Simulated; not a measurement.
# From PBEsol to G0W0: MgI2/MgI2 (1T multilayer), part 2 of 2

How far does one-shot GW move the PBEsol gap of MgI2/MgI2 (1T multilayer)?

PBEsol, then G0W0 on it, plane waves, PAW. Known limits of the many-body steps: finite bands, screening cutoff and k mesh; no spin-orbit coupling in G0W0; screening cutoff under 40 eV in some runs.

So far. Step 3 (The PBEsol band structure): Over mesh and path the gap is 3.530 eV, from k = Γ to k = (0.500, 0.000, 0.000). The least direct gap found is 3.978 eV, at k = Γ.

### 4. The quasiparticle correction

G0W0 replaces the xc potential by a self-energy built once from the orbitals of the start. Levels are corrected in the window of bands that the input names, at points of the mesh.

This step: G0W0 on PBEsol, plane waves, PAW.

input.yaml reads:

```yaml
crystal:
  lattice:
    - [4.0666847973, 0.0, 0.0]
    - [-2.0333423986, 3.5218523436, 0.0]
    - [0.0, 0.0, 43.1]
  atoms:
    - { symbol: Mg, position: [0.0, 0.0, 0.4233971977] }
    - { symbol: I, position: [0.3333333333, 0.6666666667, 0.4622465358] }
    - { symbol: I, position: [0.6666666667, 0.3333333333, 0.384465235] }
    - { symbol: Mg, position: [0.0, 0.0, 0.5766028023] }
    - { symbol: I, position: [0.3333333333, 0.6666666667, 0.615534765] }
    - { symbol: I, position: [0.6666666667, 0.3333333333, 0.5377534642] }
  periodic: [true, true, false]
kpoints:
  mp_grid: { grid: [3, 3, 1] }
hamiltonian:
  xc: pbesol
scf:
  occupations: { method: fixed }
  convergence: { dr2_threshold: 1.0e-10 }
gw:
  n_empty_bands: 734
  ecut_chi: 65.0
  qp_bands: [v2, c2]
  qp_kpoints: band_edges
  screening: { model: contour_deformation }
```

Run with:

```bash
> dft run input.yaml --threads 8 --pin off --max-ram 17510MiB --backend cpu --events-out ev --progress --plain --runs-dir out
```

Numbers of over 12 decimals in the logs are rounded to 6 here.

The program printed:

```text
[...]
Crystal: 6 atoms, lattice volume = 617.290 Å³
Basis set: ecut = 420 eV, 12025 PW (Γ)
Bands: 53, of which v1, the nominal top of the filled ones, is band 44 counted from 1 (43 counted from 0)
Symmetry: 12 space group operations
[...]
k-points: 3 of 9
[...]
SCF iter   1: F=—  HF=-33559.253978 eV  |F-HF|=—  |Δ(HF+E_count)|=         —  Δρ=1.12e-3  dr2=1.07e-2  ethr=1.77e-3  ⟨swp⟩=8.0  Hψ=695  notcnv=0  defer=21
[...]
SCF iter   9: F=-33559.247760 eV  HF=-33559.247760 eV  |F-HF|=2.18e-10  |Δ(HF+E_count)|=   6.53e-9  Δρ=9.14e-8  dr2=6.97e-11  ethr=1.00e-12  ⟨swp⟩=30.3  Hψ=1439  notcnv=0
SCF 1 converged in 9 iterations: F = -33559.247760 eV  dr2 = 6.97e-11
[...]
G₀W₀ screening: q 1/3
[... further progress lines ...]
[...]
SCF converged after 9 iterations
Free energy (F): -33559.247760 eV
[...]
Internal energy: -33559.247760 eV  (E = F + TS)
E sigma→0 (E₀):  -33559.247760 eV
Fermi energy:    -6.207103 eV
[...]
--- Band table (eV) ---
  k-point 0: bands = [... 40 lower, -6.2816, -6.2816, -6.2071, -6.2071, -2.2447, -1.6948 (-1.6948°), -1.4241 (-1.4241°), -1.3596 (-1.3596°), ... 5 higher]
  k-point 1: bands = [... 40 lower, -7.0681, -6.7719, -6.7311, -6.5569, -2.3222, -2.0883, -1.1386, -0.7400, ... 5 higher]
  k-point 2: bands = [... 40 lower, -7.4387, -7.4387, -6.9406, -6.9406, -2.2296, -1.5663, -0.3473, -0.3473, ... 5 higher]
  ° read free of the cell's end (the report's vacuum.weakly_bound_levels)
--- G₀W₀: contour deformation, 6 samples at zero and on the imaginary axis and 0 off it, 9 q-points, 734 empty bands' worth ---
  eigenvalues of the whole cell's RPA ε∞ on this k-mesh (on a slab, of 1 + 4πα/V) = 1.2326, 2.4585, 2.4585; static W/v taken at q = 0 is 0.497182
  bands read: the sum over 778 bands ends inside a degenerate multiplet in 1 slot, whose members it reads at an even weight; the widest, k=0: bands 778 to 779 (counted from 1) at 1/2 each
  gw.qp_kpoints: band_edges: 3 of 3 stored k-points solved, in 1 pass; an edge of the gap read off the rows below is read off those points alone
    ik  band        ε_KS         Σx   Σc(E_QP)       V_xc       Z   E_QP_lin       E_QP  E_QP is
     0    43     -6.2071   -18.0387     1.8559   -15.2801  0.7881    -7.1218    -7.1098  root
     0    44     -6.2071   -18.0387     1.8559   -15.2801  0.7881    -7.1218    -7.1098  root
     0    45     -2.2447    -6.9735    -3.4793   -11.2581  0.8166    -1.4311    -1.4395  root
     0    46     -1.6948    -6.7102    -3.4917   -11.0888  0.8127    -0.7965    -0.8079  root
     1    43     -6.7311   -17.5767     1.9385   -14.6686  0.7833    -7.7159    -7.7007  root
     1    44     -6.5569   -17.7043     1.8938   -14.8915  0.7861    -7.4888    -7.4759  root
     1    45     -2.3222    -6.5083    -3.5326   -10.8238  0.8058    -1.5312    -1.5392  root
     1    46     -2.0883    -6.2796    -3.5936   -10.6776  0.8043    -1.2750    -1.2839  root
     2    43     -6.9406   -17.1738     1.8685   -14.4025  0.7852    -7.8560    -7.8434  root
     2    44     -6.9406   -17.1738     1.8685   -14.4025  0.7852    -7.8560    -7.8434  root
     2    45     -2.2296    -6.4755    -3.4078   -10.5996  0.8076    -1.5068    -1.5133  root
     2    46     -1.5663    -7.2290    -3.5653   -11.6640  0.8002    -0.6855    -0.6966  root
```

The job ended after 98 s (8 threads of Arm Neoverse V1, shared host; peak memory 5.8 GiB).

Numbers from this step:

| Item | Value |
| --- | --- |
| bands summed | 778 |
| plane waves in the screening matrix | 759 |
| q-points in the mesh | 9 |
| G0W0 gap over the corrected points | 5.571 eV |
| k of the valence top | 0, 0, 0 |
| k of the conduction bottom | 0, 0.3333, 0 |
| starting gap on the mesh | 3.885 eV |
| Z at the valence top | 0.7881 |
| Z at the conduction bottom | 0.8058 |
| least direct G0W0 gap over the corrected points | 5.670 eV |

Over all 3 irreducible mesh points the G0W0 gap is 5.571 eV, from k = Γ to k = (0.000, 0.333, 0.000). The PBEsol gap of this run on the mesh is 3.885 eV. The two states that bound the G0W0 gap lie that far apart at the start, so the correction of the gap is 5.571 − 3.885 = +1.686 eV. The start of this run differs from the step before in mesh (6×6×1 and 3×3×1).

Labels follow the order of the start: v1 is the top filled band, c1 the lowest empty one; levels that stay degenerate share a row, the window can cut a multiplet, doubted levels are not marked in this list, bands outside the window were not corrected, and the list may be a part of the corrected levels. The levels before and after the correction (eV, zero at the valence-band top of each column):

```csv
,conduction bottom,valence top
Kohn-Sham,3.88,0.00
G0W0,5.57,0.00
```

```csv
,level,occupation,energy (eV)
Kohn-Sham,Γ v2-v1,2,0.000
Kohn-Sham,Γ c1,0,3.962
Kohn-Sham,Γ c2,0,4.512
Kohn-Sham,(0 0.333 0) v2,2,-0.524
Kohn-Sham,(0 0.333 0) v1,2,-0.350
Kohn-Sham,(0 0.333 0) c1,0,3.885
Kohn-Sham,(0 0.333 0) c2,0,4.119
G0W0,Γ v2-v1,2,0.000
G0W0,Γ c1,0,5.670
G0W0,Γ c2,0,6.302
G0W0,(0 0.333 0) v2,2,-0.591
G0W0,(0 0.333 0) v1,2,-0.366
G0W0,(0 0.333 0) c1,0,5.571
G0W0,(0 0.333 0) c2,0,5.826
```

The parts of the quasiparticle energy for the two states that bound the G0W0 gap, in eV on the run's own scale (QP = start + Σx + Σc − Vxc, with Σc at the quasiparticle energy):

```csv
edge,k,band,start,Σx,Σc,Vxc,Z,QP
valence top,Γ,43,−6.207,−18.039,1.856,−15.280,0.788,−7.110
conduction bottom,"(0.000, 0.333, 0.000)",45,−2.322,−6.508,−3.533,−10.824,0.806,−1.539
```

### 5. Spin-orbit coupling in PBEsol

This run has two-component orbitals with spin-orbit coupling.

This step: DFT, PBEsol with spin-orbit coupling, plane waves, PAW.

input.yaml, the sections that differ from step 4:

```yaml
kpoints:
  mp_grid: { grid: [6, 6, 1] }
  band_path:
    path: [[0.0, 0.0, 0.0], [0.5, 0.0, 0.0], [0.3333333333, 0.3333333333, 0.0]]
    npoints: 1
scf:
  occupations: { method: fixed }
  n_extra_bands: 12
magnetization:
  noncollinear: true
  spin_orbit: true
output:
  eigenvalues: true
  forces: true
  stress: true
  write_density: true
  write_potential: true
  elf: true
  volumetric_format: npy
# crystal, hamiltonian: as in step 4
# gw: removed
```

The program printed:

```text
[...]
non-collinear run that drives no moment, with spin-orbit: no starting moment large enough to seed its density (crystal.atoms[].spin), no starting occupations that ask for one, no magnetisation constraint and no magnetic field, so the semilocal B_xc is pinned to zero
Crystal: 6 atoms, lattice volume = 617.290 Å³
Basis set: ecut = 420 eV, 12025 PW (Γ), exchange–correlation on 60×60×600 points (8 copies of the dense FFT grid, shifted against one another)
Bands: 100, of which v1, the nominal top of the filled ones, is band 88 counted from 1 (87 counted from 0)
Symmetry: 12 space group operations + 12 with time reversal
[...]
k-points: 7 of 36
Projection manifold: j_resolved (fully-relativistic pseudo-atomic orbitals)
[...]
SCF iter   1: F=—  HF=-33571.810147 eV  |F-HF|=—  |Δ(HF+E_count)|=         —  Δρ=9.34e-3  dr2=9.23e-1  dr2_m=0.00e0 (ungated)  ethr=1.06e-3  |M|=0.00e0 ∫|m|=0.00e0 μB  |m|>n=0.0e0 m-floor=0.0e0 τ_xc=0.0e0  β_m=0.30  ⟨swp⟩=2.0  Hψ=1992  notcnv=0  defer=56
[...]
spin=Noncollinear: Resta preconditioning applied to the charge; magnetization (m_x, m_y, m_z) channels mix plain (no charge-response kernel on spin).
SCF iter   2: F=—  HF=-33571.618276 eV  |F-HF|=—  |Δ(HF+E_count)|=   1.92e-1  Δρ=6.32e-3  dr2=3.73e-1  dr2_m=0.00e0 (ungated)  ethr=1.05e-3  |M|=0.00e0 ∫|m|=0.00e0 μB  |m|>n=0.0e0 m-floor=0.0e0 τ_xc=0.0e0  β_m=0.56  ⟨swp⟩=3.7  Hψ=356  notcnv=0  defer=60
[...]
site 1: m = (+0.0000, +0.0000, +0.0000) μB, |m| = 0.0000 μB  (R = 1.19 Å)
  site 2: m = (+0.0000, +0.0000, +0.0000) μB, |m| = 0.0000 μB  (R = 1.19 Å)
  site 3: m = (+0.0000, +0.0000, +0.0000) μB, |m| = 0.0000 μB  (R = 1.19 Å)
  site 4: m = (+0.0000, +0.0000, +0.0000) μB, |m| = 0.0000 μB  (R = 1.19 Å)
  site 5: m = (+0.0000, +0.0000, +0.0000) μB, |m| = 0.0000 μB  (R = 1.19 Å)
Free energy (F): -33571.529007 eV
[...]
Internal energy: -33571.529007 eV  (E = F + TS)
E sigma→0 (E₀):  -33571.529007 eV
Fermi energy:    -5.870558 eV
[...]
--- Forces (eV/Å), atoms counted from 1 ---
  atom   1  Mg     0.00000000     0.00000000    -0.03237176
  atom   2  I      0.00000000     0.00000000    -0.02178471
  atom   3  I     -0.00000000    -0.00000000    -0.08080211
  atom   4  Mg     0.00000000    -0.00000000     0.03237176
  atom   5  I      0.00000000     0.00000000     0.08080211
  atom   6  I     -0.00000000    -0.00000000     0.02178471
  max |Σ_I F_I| component: 1.73e-18 eV/Å
--- 2D stress c σ (N/m, compression-positive) ---
        1.759682      -0.000000       0.000000
       -0.000000       1.759682       0.000000
        0.000000       0.000000       0.000000
  P = ½ c Tr σ = 1.7597 N/m
--- Band table (eV; the first three rows and the last of 7) ---
  k-point 0: bands = [... 84 lower, -5.9472, -5.9472, -5.8706, -5.8706, -2.2545, -2.2545, -1.7033 (-1.7033°), -1.7033 (-1.7033°), ... 8 higher]
  k-point 1: bands = [... 84 lower, -6.2951, -6.2951, -6.0785, -6.0785, -1.5049 (-1.5049°), -1.5049 (-1.5049°), -1.3501 (-1.3501°), -1.3501 (-1.3501°), ... 8 higher]
  k-point 2: bands = [... 84 lower, -6.5771, -6.5771, -6.3655, -6.3655, -2.3281, -2.3281, -2.0943, -2.0943, ... 8 higher]
  k-point 6: bands = [... 84 lower, -7.0318, -7.0318, -6.8445, -6.8445, -2.2420, -2.2420, -1.5835, -1.5835, ... 8 higher]
  ° read free of the cell's end (the report's vacuum.weakly_bound_levels)
[key lines of the parts left out:]
SCF converged after 9 iterations
Magnetization: |M| = 0.0000 μB,  M = (+0.0000, +0.0000, +0.0000) μB
```

Elapsed: 35 s, on 8 threads; peak memory 4.5 GiB.

Numbers from this step:

```yaml
gap: 3.165 eV
valence_top_at: Γ
conduction_bottom_at: M
least_direct_gap: 3.616 eV
cell_height: 43.1 Å
thickness_between_outer_atoms: 9.959 Å
ionisation_potential_top_face: 5.871 eV
electron_affinity_top_face: 2.706 eV
```

Over mesh and listed points the gap is 3.165 eV, from k = Γ to k = (0.500, 0.000, 0.000). The least direct gap found is 3.616 eV, at k = Γ. PBEsol+SOC against PBEsol: 3.165 − 3.530 = −0.365 eV, with the same mesh, set of files (read in its fully relativistic form for the spin-orbit run) and cutoff, and both edges at the same k points. The spin-orbit run sees mesh and listed points alone, so its gap is an upper bound: the coupling can move an edge off these points, and the change over the zone, its sign included where it is small, is not known.

### 6. Side by side

Each gap is the least one over the points named; times are wall times on shared hosts, not benchmarks. A G0W0 time includes the run's own self-consistent start. Runs with listed points see these and the mesh alone, so an edge that moves elsewhere is missed. Rows marked * are further runs, not shown as steps, whose inputs differ from the G0W0 step on the same start in the columns given; solver thresholds can differ too.

```csv
level,mesh,"files, cutoff","bands summed, screening",points,gap (eV),valence top,conduction bottom,least direct gap (eV),time
PBEsol,6×6×1,"soft_2 PAW, 420 eV",-,mesh and path,3.530,Γ,"(0.500, 0.000, 0.000)",3.978,6 s
PBEsol+SOC,6×6×1,"soft_2 PAW, 420 eV",-,mesh and listed points,3.165,Γ,"(0.500, 0.000, 0.000)",3.616,35 s
G0W0@PBEsol*,3×3×1,"soft_2 PAW, 420 eV","346, 36 eV",all 3 irreducible mesh points,5.439,Γ,"(0.000, 0.333, 0.000)",5.479,23 s
G0W0@PBEsol,3×3×1,"soft_2 PAW, 420 eV","778, 65 eV",all 3 irreducible mesh points,5.571,Γ,"(0.000, 0.333, 0.000)",5.670,98 s
```

### 7. What came out

```
PBEsol gap over mesh and path                      : 3.530 eV, from k = Γ to k = (0.500, 0.000, 0.000)
G0W0@PBEsol gap over all 3 irreducible mesh points : 5.571 eV, from k = Γ to k = (0.000, 0.333, 0.000)
PBEsol+SOC gap over mesh and listed points         : 3.165 eV
GW settings                                        : 3×3×1 mesh, 734 empty bands, screening to 65 eV
known limits                                       : finite bands, screening cutoff and k mesh; no spin-orbit coupling in G0W0; screening cutoff under 40 eV in some runs
```

In words: Over all 3 irreducible mesh points the G0W0 gap is 5.571 eV, from k = Γ to k = (0.000, 0.333, 0.000). The PBEsol gap of this run on the mesh is 3.885 eV. The two states that bound the G0W0 gap lie that far apart at the start, so the correction of the gap is 5.571 − 3.885 = +1.686 eV. The valence state moves by −7.110 − (−6.207) = −0.903 eV and the conduction state by −1.539 − (−2.322) = +0.783 eV, on the run's own scale; with 346 bands the edge states move by −0.570 and +0.984 eV, so the split between the edges depends on the bands and cutoff. Over mesh and path, PBEsol puts the conduction bottom at k = (0.500, 0.000, 0.000), where no G0W0 correction was computed. The G0W0 gap over the whole zone is therefore not known from this run; at its settings it can only be equal to or under the 5.571 eV found, and no correction is carried over from another point. For the start itself the gap is 3.530 eV over mesh and path and 3.885 eV on the mesh of the G0W0 run, in runs that differ in mesh (6×6×1 and 3×3×1). From 346 bands and 36 eV to 778 bands and 65 eV the gap moves by 5.571 − 5.439 = +0.132 eV; bands and screening cutoff rise together, so their parts are not told apart. Two runs can't test a law of convergence, so the limit is not known. PBEsol+SOC against PBEsol: 3.165 − 3.530 = −0.365 eV, with the same mesh, set of files (read in its fully relativistic form for the spin-orbit run) and cutoff, and both edges at the same k points. The spin-orbit run sees mesh and listed points alone, so its gap is an upper bound: the coupling can move an edge off these points, and the change over the zone, its sign included where it is small, is not known. What spin-orbit coupling does to the G0W0 levels was not computed, so no sum with the G0W0 gap is formed. The G0W0 runs are scalar-relativistic. No pair of G0W0 runs that differ in the mesh alone is shown (3×3×1 is a supercell whose nearest images lie 12 Å apart), so the error from the mesh is not known here. G0W0 is shown with one set of atomic data (soft_2 PAW), so the error from the files is not known here. A screening cutoff under 40 eV is crude: G0W0@PBEsol with 346 bands at 36 eV.

[Paths, hosts, dates, memory and timing lines, banners, echoed tables and standing remarks are left out of the program output.]

[Logs are printed without paths, hosts, clocks, repeated set-up lines and the standing remarks that a program may print on its own settings, such as how far it seeks lower states.]

[Runs of the session that timed out or met a known fault of the program may be left out.]

[Cells called generated may have been cut or substituted from an entry of the Crystallography Open Database or the Materials Project.]

[Hosts, paths, dates, database ids (printed as entryN), source tags and the programs' standing remarks are cut or masked in the printed files.]
